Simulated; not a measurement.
# Simulated STM of Rh(100)-(2x1) missing row, part 3 of 3

Aim: Tersoff-Hamann images and vacuum spectra of Rh(100)-(2x1) missing row.

Plane-wave DFT, r2SCAN, built-in PAW (the session's first sound run).

So far, work function, upper face (eV): step 2 (relaxing the slab) 4.56; step 3 (band densities for the images) 4.58.

### 5. The same run with other settings: efield.amplitude = 0.1 and efield.ramp_width = 0.15

Level of this step: plane-wave DFT, r2SCAN, built-in PAW; Tersoff-Hamann images.

Another changed input: it repeats the earlier run that gave the images with efield.amplitude to 0.1 and efield.ramp_width from 0.06 to 0.15; its output block differs too.

input.yaml reads:

```yaml
crystal:
  lattice:
    - [5.374011537, 0.0, 0.0]
    - [0.0, 2.6870057685, 0.0]
    - [0.0, 0.0, 22.7]
  atoms:
    - { symbol: Rh, position: [0.25, 0.5, 0.3744493392] }
    - { symbol: Rh, position: [0.75, 0.5, 0.3744493392] }
    - { symbol: Rh, position: [0.0, 0.0, 0.4581497797] }
    - { symbol: Rh, position: [0.5, 0.0, 0.4581497797] }
    - { symbol: Rh, position: [0.2592590173, 0.5, 0.5415174246] }
    - { symbol: Rh, position: [0.7407409827, 0.5, 0.5415174246] }
    - { symbol: Rh, position: [0.0, 0.0, 0.6153433584] }
kpoints:
  mp_grid: { grid: [12, 22, 1] }
hamiltonian:
  xc: r2scan
scf:
  occupations: { method: fermi_dirac, width: 0.05 }
  convergence: { dr2_threshold: 1.0e-09 }
  n_extra_bands: 17
efield:
  axis: 3
  dipole_correction: true
  ramp_position: 0.97
  ramp_width: 0.15
  amplitude: 0.1
output:
  band_densities: [{ e_range: [-1.0, 0] }, { e_range: [0, 1.0] }]
  write_potential: true
  write_density: true
  volumetric_format: npy
```

Run with:

```sh
$ dft run input.yaml --threads 4 --pin off --max-ram 6144MiB --backend cpu --events-out ev --progress --plain --runs-dir out
```

Numbers of over 12 decimals in the logs are rounded to 6 here.

What it wrote:

```text
[...]
Crystal: 7 atoms, lattice volume = 327.788 Å³
Basis set: ecut = 500 eV, 8245 PW (Γ), exchange–correlation on 160×80×720 points (64 copies of the dense FFT grid, shifted against one another)
Bands: 77, of which v1, the nominal top of the filled ones, is band 60 counted from 1 (59 counted from 0)
Symmetry: 4 space group operations
[...]
k-points: 84 of 264
[...]
SCF iter   1: F=—  HF=-44901.839353 eV  |F-HF|=—  |Δ(HF+E_count)|=         —  Δρ=2.27e-2  dr2=1.78e1  dr2_τ=1.79e-1  ethr=1.77e-3  p=0.049 e·Å  D=2.72e-2 V/Å  ΔV_dip=-0.62 eV  dr2_dipole=6.03e0  V_vac-E_F(+/−)=5.51/4.27 eV  ⟨swp⟩=8.4  Hψ=29274  notcnv=0  defer=213
[...]
SCF iter  17: F=-44901.717918 eV  HF=-44901.717918 eV  |F-HF|=3.27e-10  |Δ(HF+E_count)|=  6.26e-10  Δρ=1.41e-7  dr2=1.56e-10  dr2_τ=5.03e-12  ethr=1.00e-12  p=0.109 e·Å  D=6.04e-2 V/Å  ΔV_dip=-1.37 eV  dr2_dipole=4.19e-12  V_vac-E_F(+/−)=5.18/4.68 eV  ⟨swp⟩=4.8  Hψ=15758  notcnv=0
SCF 1 converged in 17 iterations: F = -44901.717918 eV  dr2 = 1.56e-10
[...]
SCF converged after 17 iterations
[...]
Free energy (F): -44901.717918 eV
[...]
Internal energy: -44901.608311 eV  (E = F + TS)
E sigma→0 (E₀):  -44901.663114 eV
Entropy (-TS):   -0.109607 eV (-15.658 meV/atom)
Fermi energy:    3.039127 eV
Dipole field:    D = 0.060367 V/Å  (p = 0.109354 e·Å, saw-weighted, corrected)
Work function:   not extracted (applied field tilts the vacuum); planar V_es + V_field profile in the machine report
[...]
--- Band table (eV; the first three rows and the last of 84) ---
  k-point 0: bands = [... 56 lower, 2.5358, 2.8195, 2.9132, 3.0492, 3.2789, 3.3804, 3.6125, 3.7860, ... 13 higher]
  k-point 1: bands = [... 56 lower, 2.6415, 2.7431, 2.8566, 3.1687, 3.1903, 3.2411, 3.5478, 3.7413, ... 13 higher]
  k-point 2: bands = [... 56 lower, 2.6491, 2.7341, 2.8234, 3.0771, 3.0796, 3.2406, 3.4770, 3.5087, ... 13 higher]
  k-point 83: bands = [... 56 lower, 2.9896, 3.0715, 3.2309, 3.6516, 3.6954, 3.7975, 3.8771, 7.0214, ... 13 higher]
--- Band densities, each state counted as filled ---
  window                                       electrons  max residual (eV)  cut levels
  e_range: [-1, 0]                             12.265152             2.7e-6           0
  e_range: [0, 1]                              10.795455             3.5e-4           0
```

Run time: 3.4 min. Hardware: 4 threads of Arm Neoverse V1, shared host; peak memory 3.2 GiB.

Numbers from this step:

```yaml
energy_at_zero_smearing: -44901.6631 eV
dipole_along_the_normal: 0.1094 e·Å
decay_constant_at_minus_1_v: 1.259 Å⁻¹
decay_constant_at_plus_1_v: 1.150 Å⁻¹
```

Tip height over the top atom over a1 and a2. Constant current at the density 7.786e-05 e/Å^3, sample bias -1 V.

Ten even steps from '0' (2.91 Å) to '9' (3.74 Å):
```
99987653100013567899
99987653100013567899
99987653100013567899
99987653100013567899
99987653100013567899
99987653100013567899
99987653100013567899
99987653100013567899
99987653100013567899
99987653100013567899
99987653100013567899
99987653100013567899
99987653100013567899
99987653100013567899
99987653100013567899
99987653100013567899
99987653100013567899
99987653100013567899
99987653100013567899
99987653100013567899
```
Columns: a1 from 0 to 0.95; rows upwards: a2 from 0 to 0.95.

Tip height over the top atom over a1 and a2. Constant current at the density 1.080e-04 e/Å^3, sample bias +1 V.

Values in Å, 12 rows by 16 columns, each cell a mean:
```
3.70 3.69 3.65 3.58 3.48 3.36 3.24 3.14 3.10 3.15 3.26 3.38 3.51 3.59 3.65 3.69
3.70 3.68 3.64 3.58 3.47 3.36 3.24 3.13 3.09 3.15 3.26 3.38 3.51 3.59 3.65 3.69
3.70 3.68 3.64 3.58 3.47 3.36 3.23 3.13 3.09 3.14 3.25 3.38 3.50 3.59 3.65 3.69
3.69 3.68 3.63 3.57 3.46 3.35 3.23 3.12 3.08 3.14 3.25 3.37 3.50 3.58 3.64 3.68
3.69 3.67 3.63 3.57 3.46 3.34 3.22 3.12 3.08 3.13 3.24 3.36 3.49 3.58 3.64 3.68
3.69 3.67 3.63 3.56 3.46 3.34 3.22 3.12 3.07 3.13 3.24 3.36 3.49 3.58 3.64 3.68
3.69 3.67 3.63 3.57 3.46 3.34 3.22 3.12 3.08 3.13 3.24 3.36 3.49 3.58 3.64 3.68
3.69 3.67 3.63 3.57 3.46 3.35 3.22 3.12 3.08 3.14 3.25 3.37 3.50 3.58 3.64 3.68
3.70 3.68 3.64 3.57 3.47 3.35 3.23 3.13 3.08 3.14 3.25 3.37 3.50 3.58 3.65 3.68
3.70 3.68 3.64 3.58 3.47 3.36 3.24 3.13 3.09 3.15 3.26 3.38 3.51 3.59 3.65 3.69
3.70 3.69 3.65 3.58 3.48 3.36 3.24 3.14 3.10 3.15 3.26 3.38 3.51 3.59 3.65 3.69
3.70 3.69 3.65 3.58 3.48 3.37 3.24 3.14 3.10 3.15 3.26 3.39 3.51 3.60 3.66 3.69
```
Columns: a1 from 0 to 0.95; rows upwards: a2 from 0 to 0.95.

```tsv
quantity	this run	earlier run	difference
dipole along the normal (e·Å)	0.1094	0.04087	0.068
decay constant at -1 V (Å⁻¹)	1.259	1.223	0.036
corrugation at -1 V, setpoint from 3.5 Å (Å)	0.8348	0.8464	-0.012
decay constant at +1 V (Å⁻¹)	1.150	1.110	0.040
corrugation at +1 V, setpoint from 3.5 Å (Å)	0.6381	0.6459	-0.0078
```

The applied field differs between the two, so the dipoles differ in any case.

Besides the dipole, what moves beyond 0.01 in its unit (for the dipole 0.5 % and 5e-5 e·Å, for corrugations under 0.1 Å a tenth of their size): decay constant at +1 V (+0.0395 Å⁻¹), decay constant at -1 V (+0.0358 Å⁻¹) and corrugation at -1 V, setpoint from 3.5 Å (-0.0116 Å).

### 6. What came out

* work function: 4.58 eV
* filled states, sample bias -0.3 V, setpoint the mean density at 3.5 Å: corrugation 1.1 Å, highest over Rh
* filled states, sample bias -1 V, setpoint the mean density at 3.5 Å: corrugation 0.85 Å, highest over Rh
* filled states, sample bias -2 V, setpoint the mean density at 3.5 Å: corrugation 0.82 Å, highest over Rh
* empty states, sample bias +0.3 V, setpoint the mean density at 3.5 Å: corrugation 0.64 Å, highest over Rh
* empty states, sample bias +1 V, setpoint the mean density at 3.5 Å: corrugation 0.65 Å, highest over Rh
* empty states, sample bias +2 V, setpoint the mean density at 3.5 Å: corrugation 0.66 Å, highest over Rh

What this shows: The bright spots lie over Rh in the filled states and over Rh in the empty states, with corrugations from 0.64 to 1.1 Å. Between 3 and 5 Å the density falls as exp(−2κz) with κ from 1.00 to 1.24 Å⁻¹, so the current drops by a factor of 7.5 to 12 per ångström. The Tersoff-Hamann model takes an s-wave tip and leaves out forces between tip and sample. The in-plane cell was held at the value typed in, not relaxed. Spin-orbit coupling is left out, which matters for the bands of elements this heavy.

[Logs are printed without paths, hosts, clocks, repeated set-up lines and the standing remarks that a program may print on its own settings, such as how far it seeks lower states.]

[Hosts, paths, dates, database ids (printed as entryN), source tags and the programs' standing remarks are cut or masked in the printed files.]
